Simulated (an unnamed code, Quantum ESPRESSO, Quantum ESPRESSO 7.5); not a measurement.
## Ta2CS2 MXene, 1 layer: biaxial strain by an ASE script

Wanted: deformation of the bands of Ta2CS2 MXene, 1 layer, driven from Python.

Main program and level: Quantum ESPRESSO 7.5; plane-wave DFT, PBE, GBRV ultrasoft pseudopotentials (geometry by the unnamed code with PAW datasets; geometry under PBE).

## 1. Set-up

The cell holds 5 atoms: 2 S, 2 Ta and 1 C. Its edges and angles: a = 3.226 Å, b = 3.226 Å, c = 21.116 Å, α = 90.0°, β = 90.0°, γ = 120.0°. It derives from Ta2CS2. Vacuum lies along c.

## 2. Geometry from the unnamed code

The geometry comes first, from a plane-wave PAW code, so that the later runs on this slab share one structure.

input.yaml reads:

```yaml
crystal:
  lattice:
    - [3.22608, 0.0, 0.0]
    - [-1.61304, 2.7938672346, 0.0]
    - [0.0, 0.0, 21.1163980758]
  atoms:
    - { symbol: S, position: [0.3333333333, 0.6666666667, 0.3551742098] }
    - { symbol: Ta, position: [0.6666666667, 0.3333333333, 0.4397186389] }
    - { symbol: C, position: [0.0, 0.0, 0.5] }
    - { symbol: Ta, position: [0.3333333333, 0.6666666667, 0.5602813611] }
    - { symbol: S, position: [0.6666666667, 0.3333333333, 0.6448257902] }
kpoints:
  mp_grid: { grid: [12, 12, 1] }
hamiltonian:
  xc: pbe
scf:
  occupations: { method: fermi_dirac, width: 0.05 }
  convergence: { dr2_threshold: 1.0e-08 }
efield:
  axis: 3
  dipole_correction: true
  ramp_position: 0.97
  ramp_width: 0.04
relax:
  f_tol: 0.01
  cell: { fix: [c, alpha, beta] }
output:
  write_potential: true
  write_density: true
  volumetric_format: npy
```

Started as:

```sh
dft run input.yaml --threads 4 --pin off --max-ram 8192MiB --backend cpu --events-out ev --progress --plain --runs-dir out
```

Numbers of over 12 decimals in the logs are rounded to 6 here.

What it wrote:

```text
Warning: relax.cell: scf.convergence.dr2_threshold = 1e-8 eV is looser than the 5e-10 eV advised for a relaxation that steers and ends on the stress (1e-10 eV for each atom of the cell: 5). What an SCF threshold leaves in a stress goes as its square root, and in the free energy as the threshold itself, and one threshold admits the most on a small cell: [figures from the program's tests cut] Set scf.convergence.dr2_threshold to 5e-10 eV or tighter. The threshold is an SCF's pass mark: one that does not reach it within its budget of iterations ends unconverged, or closes short of it on a stop that the run arms, and scf.convergence.dr2_threshold's page says what that costs each kind of run
Engine: dft, aarch64-unknown-linux-gnu
Pseudopotentials: kind: paw
Pseudopotential: S, paw, valence charge 6, recommended cutoff 420 eV (normal), S.paw
Pseudopotential: Ta, paw, valence charge 13, recommended cutoff 420 eV (normal), Ta.paw
Pseudopotential: C, paw, valence charge 4, recommended cutoff 420 eV (normal), C.paw
Functional definition: PBE
  parameter kappa = 0.804
  parameter beta = 0.066725
  exchange = pbe_x(kappa = kappa, mu = beta*pi^2/3)
  correlation = pbe_c(beta = beta)
Crystal: 5 atoms, lattice volume = 190.327 Å³
Basis set: ecut = 420 eV, 3791 PW (Γ), exchange–correlation on 48×48×288 points (8 copies of the dense FFT grid, shifted against one another)
Bands: 26, of which v1, the nominal top of the filled ones, is band 21 counted from 1 (20 counted from 0)
Symmetry: 6 space group operations
k-points: 19 of 144 (time reversal used)
Non-local potential: S, projectors of the file, l = 0: 2, l = 1: 2, l = 2: 2
Non-local potential: Ta, projectors of the file, l = 0: 3, l = 1: 2, l = 2: 2, l = 3: 1
Non-local potential: C, projectors of the file, l = 0: 2, l = 1: 2, l = 2: 1
PAW form: soft (Blöchl's): semilocal exchange-correlation on the pseudo side does not see the compensation charge
PAW one-centre angular grid: S, 110 points (default); XC on 64 Gauss nodes
PAW one-centre angular grid: Ta, 590 points (default); XC on 64 Gauss nodes
PAW one-centre angular grid: C, 110 points (default); XC on 64 Gauss nodes
Initial density: superposition of atomic densities (neutral atoms: chi_scale 0, normalization atom), corrected by the library's trained network
Initial wavefunctions: pseudopotential atomic-orbital guess
Functional: x = pbe(κ = 0.804, μ = 0.219515), c = pbe(β = 0.066725)
SCF iter   1: F=—  HF=-21923.843424 eV  |F-HF|=—  |Δ(HF+E_count)|=         —  Δρ=2.49e-3  dr2=6.39e-2  ethr=1.77e-3  p=0.001 e·Å  D=9.58e-4 V/Å  ΔV_dip=-0.02 eV  dr2_dipole=3.71e-5  V_vac-E_F(+/−)=5.43/5.45 eV  ⟨swp⟩=7.9  Hψ=2729  notcnv=0
efield: sawtooth ramp at fractional position 0.9700 (set: `efield.ramp_position`, or a place that a band, a saddle search or an elastic batch's reference lends), width 0.0400; the density the first Hamiltonian is built on has a dipole p = 0.001 e·Å; the dipole correction subtracts the counter field D = 9.58e-4 V/Å, which shifts the + side's vacuum level by -0.02 eV against the − side's; the planar-averaged density in the ramp window peaks in size at 6.9e-5 e/Å³
preconditioner: auto → LDOS  [metal: Δε(μ)=0.068 eV  Ē_g=7.717 eV  σ=0.050 eV  W_gap=0.33  n_scr=14 (ndim 8)  ℏωp=13.7 eV  f_vac=0.552  D(μ)=2.02/eV (n_scr^D=8)  β→1.0]
SCF iter   2: F=—  HF=-21923.839889 eV  |F-HF|=—  |Δ(HF+E_count)|=   3.54e-3  Δρ=8.99e-4  dr2=4.50e-3  ethr=1.52e-4  p=-0.000 e·Å  D=-6.10e-6 V/Å  ΔV_dip=0.00 eV  dr2_dipole=2.71e-9  V_vac-E_F(+/−)=5.30/5.30 eV  ⟨swp⟩=2.9  Hψ=940  notcnv=0  defer=1
SCF iter   3: F=—  HF=-21923.839496 eV  |F-HF|=—  |Δ(HF+E_count)|=   3.93e-4  Δρ=2.97e-4  dr2=6.35e-4  ethr=1.07e-5  p=0.000 e·Å  D=3.76e-5 V/Å  ΔV_dip=-0.00 eV  dr2_dipole=5.11e-8  V_vac-E_F(+/−)=5.33/5.33 eV  ⟨swp⟩=2.2  Hψ=735  notcnv=0  defer=1
SCF iter   4: F=—  HF=-21923.839433 eV  |F-HF|=—  |Δ(HF+E_count)|=   6.33e-5  Δρ=6.63e-5  dr2=1.52e-5  ethr=1.51e-6  p=0.000 e·Å  D=2.28e-6 V/Å  ΔV_dip=-0.00 eV  dr2_dipole=1.11e-9  V_vac-E_F(+/−)=5.31/5.31 eV  ⟨swp⟩=2.1  Hψ=691  notcnv=0  defer=1
SCF iter   5: F=—  HF=-21923.839475 eV  |F-HF|=—  |Δ(HF+E_count)|=   4.25e-5  Δρ=1.95e-5  dr2=3.80e-7  ethr=3.62e-8  p=-0.000 e·Å  D=-3.34e-7 V/Å  ΔV_dip=0.00 eV  dr2_dipole=7.13e-11  V_vac-E_F(+/−)=5.31/5.31 eV  ⟨swp⟩=2.5  Hψ=969  notcnv=0  defer=1
SCF iter   6: F=—  HF=-21923.839456 eV  |F-HF|=—  |Δ(HF+E_count)|=   1.90e-5  Δρ=5.86e-6  dr2=5.38e-8  ethr=9.05e-10  p=-0.000 e·Å  D=-3.76e-7 V/Å  ΔV_dip=0.00 eV  dr2_dipole=3.59e-11  V_vac-E_F(+/−)=5.31/5.31 eV  ⟨swp⟩=2.7  Hψ=1084  notcnv=0  defer=1
SCF iter   7: F=-21923.839456 eV  HF=-21923.839456 eV  |F-HF|=8.17e-9  |Δ(HF+E_count)|=   1.40e-8  Δρ=1.49e-6  dr2=2.28e-9  ethr=2.38e-11  p=0.000 e·Å  D=2.68e-8 V/Å  ΔV_dip=-0.00 eV  dr2_dipole=1.01e-11  V_vac-E_F(+/−)=5.31/5.31 eV  ⟨swp⟩=11.0  Hψ=3855  notcnv=0
SCF 1 converged in 7 iterations: F = -21923.839456 eV  dr2 = 2.28e-9
  greatest PAW one-centre occupation: 0.999 electrons in one spin orbital (limit 2), on the Ta atom at site 1 (counted from 0), in its partial waves of l = 0
relax step   1: F+E_penalty+E_count = -21923.83945613 eV  Δ(F+E_penalty+E_count) = +0.000e0 eV  max|allowed force component| = 1.820e0 eV/Å  Δτ_max = 0.0000 Å  P = -3.643 GPa  Ω = 190.327 Å³  fix = [c, alpha, beta]  reactions: c -9.208 GPa  (7 SCF iters, accepted)
Crystal: 5 atoms, lattice volume = 192.133 Å³
Basis set: ecut = 420 eV, 3839 PW (Γ), exchange–correlation on 48×48×288 points (8 copies of the dense FFT grid, shifted against one another)
Initial density: handed on by an earlier stage of this run
Initial wavefunctions: those handed on with the density
iter 1 solved again at ethr=5.48e-4 eV; its pass at ethr=3.10e-3 eV (dr2=2.30e-1 eV) is discarded
SCF iter   1: F=—  HF=-21924.283768 eV  |F-HF|=—  |Δ(HF+E_count)|=         —  Δρ=7.73e-3  dr2=2.38e-1  ethr=5.48e-4  p=0.000 e·Å  D=3.20e-6 V/Å  ΔV_dip=-0.00 eV  dr2_dipole=8.52e-11  V_vac-E_F(+/−)=5.42/5.42 eV  ⟨swp⟩=1.7  Hψ=3561  notcnv=0
efield: sawtooth ramp at fractional position 0.9700 (set: `efield.ramp_position`, or a place that a band, a saddle search or an elastic batch's reference lends), width 0.0400; the density the first Hamiltonian is built on has a dipole p = 0.000 e·Å; the dipole correction subtracts the counter field D = 3.20e-6 V/Å, which shifts the + side's vacuum level by -0.00 eV against the − side's; the planar-averaged density in the ramp window peaks in size at 5.7e-6 e/Å³
[...]
SCF iter   6: F=—  HF=-21924.282663 eV  |F-HF|=—  |Δ(HF+E_count)|=   2.56e-7  Δρ=3.30e-6  dr2=2.54e-8  ethr=5.90e-10  p=0.000 e·Å  D=2.97e-6 V/Å  ΔV_dip=-0.00 eV  dr2_dipole=1.78e-10  V_vac-E_F(+/−)=5.43/5.43 eV  ⟨swp⟩=2.6  Hψ=961  notcnv=0
SCF iter   7: F=-21924.282663 eV  HF=-21924.282663 eV  |F-HF|=4.89e-9  |Δ(HF+E_count)|=   6.87e-8  Δρ=6.55e-7  dr2=9.90e-10  ethr=2.38e-11  p=0.000 e·Å  D=2.27e-6 V/Å  ΔV_dip=-0.00 eV  dr2_dipole=2.88e-11  V_vac-E_F(+/−)=5.43/5.43 eV  ⟨swp⟩=11.2  Hψ=3917  notcnv=0
SCF 3 converged in 7 iterations: F = -21924.282663 eV  dr2 = 9.90e-10
relax step   3: F+E_penalty+E_count = -21924.28266261 eV  Δ(F+E_penalty+E_count) = -3.160e-2 eV  max|allowed force component| = 3.531e-1 eV/Å  Δτ_max = 0.0666 Å  P = -0.020 GPa  Ω = 198.582 Å³  energy of the carried Pulay correction = -2.016e-3 eV  fix = [c, alpha, beta]  reactions: c +0.379 GPa  (7 SCF iters, accepted)
[...]
relax step   4: F+E_penalty+E_count = -21924.28836471 eV  Δ(F+E_penalty+E_count) = -5.702e-3 eV  max|allowed force component| = 3.170e-2 eV/Å  Δτ_max = 0.0145 Å  P = +0.014 GPa  Ω = 197.466 Å³  energy of the carried Pulay correction = -1.748e-3 eV  fix = [c, alpha, beta]  reactions: c +0.008 GPa  (6 SCF iters, accepted)
[...]
relax step   5: F+E_penalty+E_count = -21924.28839205 eV  Δ(F+E_penalty+E_count) = -2.734e-5 eV  max|allowed force component| = 1.723e-3 eV/Å  Δτ_max = 0.0009 Å  P = +0.001 GPa  Ω = 197.488 Å³  energy of the carried Pulay correction = -1.754e-3 eV  fix = [c, alpha, beta]  reactions: c -0.009 GPa  (5 SCF iters, accepted)
Initial wavefunctions: pseudopotential atomic-orbital guess (no wavefunctions were taken with the density)
iter 1 solved again at ethr=8.87e-8 eV; its pass at ethr=3.10e-3 eV (dr2=3.72e-5 eV) is discarded
SCF iter   1: F=—  HF=-21924.289288 eV  |F-HF|=—  |Δ(HF+E_count)|=         —  Δρ=1.42e-4  dr2=2.23e-6  ethr=8.87e-8  p=0.000 e·Å  D=2.09e-6 V/Å  ΔV_dip=-0.00 eV  dr2_dipole=1.47e-12  V_vac-E_F(+/−)=5.37/5.37 eV  ⟨swp⟩=5.7  Hψ=4928  notcnv=0
efield: sawtooth ramp at fractional position 0.9700 (set: `efield.ramp_position`, or a place that a band, a saddle search or an elastic batch's reference lends), width 0.0400; the density the first Hamiltonian is built on has a dipole p = 0.000 e·Å; the dipole correction subtracts the counter field D = 2.09e-6 V/Å, which shifts the + side's vacuum level by -0.00 eV against the − side's; the planar-averaged density in the ramp window peaks in size at 5.3e-6 e/Å³
preconditioner: auto → LDOS  [metal: Δε(μ)=0.001 eV  Ē_g=8.026 eV  σ=0.050 eV  W_gap=0.01  n_scr=14 (ndim 8)  ℏωp=13.5 eV  f_vac=0.579  D(μ)=2.09/eV (n_scr^D=8)  β→1.0]
SCF iter   2: F=—  HF=-21924.290580 eV  |F-HF|=—  |Δ(HF+E_count)|=   1.29e-3  Δρ=1.11e-5  dr2=2.06e-7  ethr=5.32e-9  p=0.000 e·Å  D=1.50e-6 V/Å  ΔV_dip=-0.00 eV  dr2_dipole=2.70e-11  V_vac-E_F(+/−)=5.37/5.37 eV  ⟨swp⟩=3.5  Hψ=1064  notcnv=0
SCF iter   3: F=—  HF=-21924.290579 eV  |F-HF|=—  |Δ(HF+E_count)|=   6.22e-7  Δρ=2.51e-6  dr2=1.36e-8  ethr=4.91e-10  p=0.000 e·Å  D=1.87e-6 V/Å  ΔV_dip=-0.00 eV  dr2_dipole=6.37e-12  V_vac-E_F(+/−)=5.37/5.37 eV  ⟨swp⟩=2.1  Hψ=739  notcnv=0
SCF iter   4: F=-21924.290580 eV  HF=-21924.290580 eV  |F-HF|=3.23e-8  |Δ(HF+E_count)|=   6.47e-7  Δρ=2.51e-7  dr2=9.81e-11  ethr=2.38e-11  p=0.000 e·Å  D=1.96e-6 V/Å  ΔV_dip=-0.00 eV  dr2_dipole=9.07e-13  V_vac-E_F(+/−)=5.37/5.37 eV  ⟨swp⟩=13.3  Hψ=4095  notcnv=0
SCF 6 converged in 4 iterations: F = -21924.290580 eV  dr2 = 9.81e-11
relax step   6: F+E_penalty+E_count = -21924.29058011 eV  Δ(F+E_penalty+E_count) = -2.188e-3 eV  max|allowed force component| = 1.298e-3 eV/Å  Δτ_max = 0.0000 Å  P = +0.016 GPa  Ω = 197.488 Å³  fix = [c, alpha, beta]  reactions: c -0.000 GPa  stress off target by 2.35e-2 GPa on what of the cell is left free  SCF on the basis re-selected at this cell (its energy is not comparable with the rows above)  (4 SCF iters)
basis re-selected at this cell: Δ(F+E_penalty+E_count) = -2.188e-3 eV, ΔP = +0.015 GPa vs the last step (what re-selecting the basis moved, of the pressure what is left beyond the Pulay correction that the steps carried, after the strain that the cell walked since its last selection, with what the two solves' SCF thresholds leave and, on support functions, any second-order correction that the steps lacked; it is no m [...]
WARN: The input density's exchange-correlation potential varies sharply where the density is thin. Do not read a vacuum level from v_tot or v_xc, or from such a field of the output density. On a cell that repeats whose density bears no net charge and no dipole along the vacuum's axis use v_es (v_loc + v_h of the components); under efield.dipole_correction with no amplitude use v_es + v_field, which holds any external [...]
SCF converged after 4 iterations
Free energy (F): -21924.290580 eV
Harris-Foulkes:  -21924.290580 eV  (|F-HF|=3.23e-8)
Internal energy: -21924.274577 eV  (E = F + TS)
E sigma→0 (E₀):  -21924.282579 eV
Entropy (-TS):   -0.016003 eV (-3.201 meV/atom)
Fermi energy:    2.026678 eV
Dipole field:    D = 0.000003 V/Å  (p = 0.000004 e·Å, saw-weighted, corrected)
Work function:   Φ+ = 5.3727 eV   Φ− = 5.3728 eV
Levels:          The Fermi level and band energies are counted from a zero that moves with the ramp; work functions are not
--- Per-component energies (eV) ---
  E_band       = -762.010873
  E_kinetic    = 1034.541265
  E_local      = -30889.926411  (includes V_loc(G=0)·N_el)
  E_nonlocal   = 111.968259
  E_hartree    = 14934.357632
  E_xc         = -680.788289
  E_vxc        = -644.633950  (∫ρ·V_xc dr)
  E_paw        = -18092.887055  (= ΣΔE_a)
  E_vpaw       = -242.676358  (= ΣTr[D̂ρ^β])
  E_aug_tail   = 0.000349  (compensation charges beyond the density's cutoff)
  E_efield     = 0.000000  (sawtooth field / dipole correction)
  E_vefield    = -0.000029  (∫n·V_field dr)
  E_ewald      = 11658.459673
  E_smearing   = -0.016003  (= −TS)
  E_closure    = -0.000000  (closes the sum)
  Σ components = -21924.290580   (vs F -21924.290580, Δ=0.00e0)
--- Forces (eV/Å), atoms counted from 1 ---
  atom   1  S      0.00000000    -0.00000000     0.00055945
  atom   2  Ta     0.00000000    -0.00000000    -0.00129764
  atom   3  C      0.00000000    -0.00000000    -0.00000083
  atom   4  Ta    -0.00000000     0.00000000     0.00129789
  atom   5  S      0.00000000     0.00000000    -0.00055964
  max |Σ_I F_I| component: 7.64e-7 eV/Å
--- Stress (GPa, compression-positive) ---
        0.023473       0.000000       0.000000
        0.000000       0.023473       0.000000
       -0.000000       0.000000      -0.000026
  P = ⅓ Tr σ = 0.0156 GPa (0.156 kbar)
--- Band table (eV; the first three rows and the last of 19) ---
  k-point 0: bands = [... 17 lower, -0.0736, 1.2907, 1.2907, 1.7334, 1.7334, 1.9598, 3.8294, 3.8294, ... 1 higher]
  k-point 1: bands = [... 17 lower, 0.1753, 0.5835, 0.8063, 1.5066, 2.1484, 2.4234, 3.8061, 3.9969, ... 1 higher]
  k-point 2: bands = [... 17 lower, -0.2304, 0.2110, 0.4000, 0.9747, 2.5050, 2.8848, 3.8623, 4.5311, ... 1 higher]
  k-point 18: bands = [... 17 lower, -1.7208, -1.4367, -1.4367, 2.8698, 2.8698, 2.9609, 5.0163, 5.0163, ... 1 higher]
--- Relaxed structure (5 steps of the walk, 5 accepted, 1 SCFs on fresh bases) ---
  F+E_penalty+E_count = -21924.29058011 eV   max|allowed force component| = 1.298e-3 eV/Å   (the final SCF, on the basis selected at the relaxed cell)
  cell:  # Å, volume = 197.4885 Å³
    - [3.286213, 0.0, 0]
    - [-1.643106, 2.845944, 0]
    - [0, 0, 21.1163980758]
  atoms:
    - { symbol: S, position: [0.333333, 0.666667, 0.366966] }
    - { symbol: Ta, position: [0.666667, 0.333333, 0.443828] }
    - { symbol: C, position: [0, 0, 0.500000] }
    - { symbol: Ta, position: [0.333333, 0.666667, 0.556172] }
    - { symbol: S, position: [0.666667, 0.333333, 0.633034] }
```

The job ended after 10 s (4 threads of Arm Neoverse V2, shared host; peak memory 0.51 GiB).

Relaxation path:

| step | energy less that of the first step (eV) | largest force component (eV/Å) | pressure (GPa) | volume (Å³) |
| --- | --- | --- | --- | --- |
| 1 | 0.0000 | 1.8197 | -3.64 | 190.33 |
| 2 | -0.4116 | 0.2240 | 0.58 | 192.13 |
| 3 | -0.4432 | 0.3531 | -0.02 | 198.58 |
| 4 | -0.4489 | 0.0317 | 0.01 | 197.47 |
| 5 | -0.4489 | 0.0017 | 0.00 | 197.49 |
| 6* | -0.4511 | 0.0013 | 0.02 | 197.49 |

Relaxation steps marked * repeat the geometry before them on a plane-wave basis chosen anew for their cell, so energy and pressure can jump there.

Forces are held to the 6 operations that the run works with; a distortion that breaks them can't arise in this run.

| cell as run | before | after | change |
| --- | --- | --- | --- |
| a (Å) | 3.226 | 3.286 | +1.9 % |
| b (Å) | 3.226 | 3.286 | +1.9 % |

The atoms that moved most (Å, along periodic axes as changes of fractional coordinates times the final cell, across vacuum about the mean position):

| atom | dx | dy | dz | length |
| --- | --- | --- | --- | --- |
| S1 | 0.000 | 0.000 | 0.249 | 0.249 |
| S5 | 0.000 | 0.000 | -0.249 | 0.249 |
| Ta4 | 0.000 | 0.000 | -0.087 | 0.087 |
| Ta2 | 0.000 | 0.000 | 0.087 | 0.087 |

Final coordinates:

```xyz
5
Lattice="3.2862 0.0000 0.0000 -1.6431 2.8459 0.0000 0.0000 0.0000 21.1164" Properties=species:S:1:pos:R:3
S     0.0000    1.8973    7.7490
Ta    1.6431    0.9486    9.3720
C     0.0000    0.0000   10.5582
Ta    0.0000    1.8973   11.7444
S     1.6431    0.9486   13.3674
```

Numbers from this step:

* free energy: -21924.2906 eV
* energy at zero smearing: -21924.2826 eV
* smearing term TS: 0.01600 eV
* Fermi energy: 2.027 eV
* symmetry operations: 6
* work function of the upper face: 5.373 eV
* work function of the lower face: 5.373 eV
* dipole along the normal: 3.55e-6 e·Å

(Part 1 of 2 ends here.)

[Logs are printed without paths, hosts, clocks, repeated set-up lines and the standing remarks that a program may print on its own settings, such as how far it seeks lower states.]

[Hosts, paths, dates, database ids (printed as entryN), source tags and the programs' standing remarks are cut or masked in the printed files.]

[Maps of the electrostatic potential energy from the unnamed code leave out the sawtooth potential of an applied field or a dipole correction, so their vacuum need not be flat; planar profiles and work functions include it.]
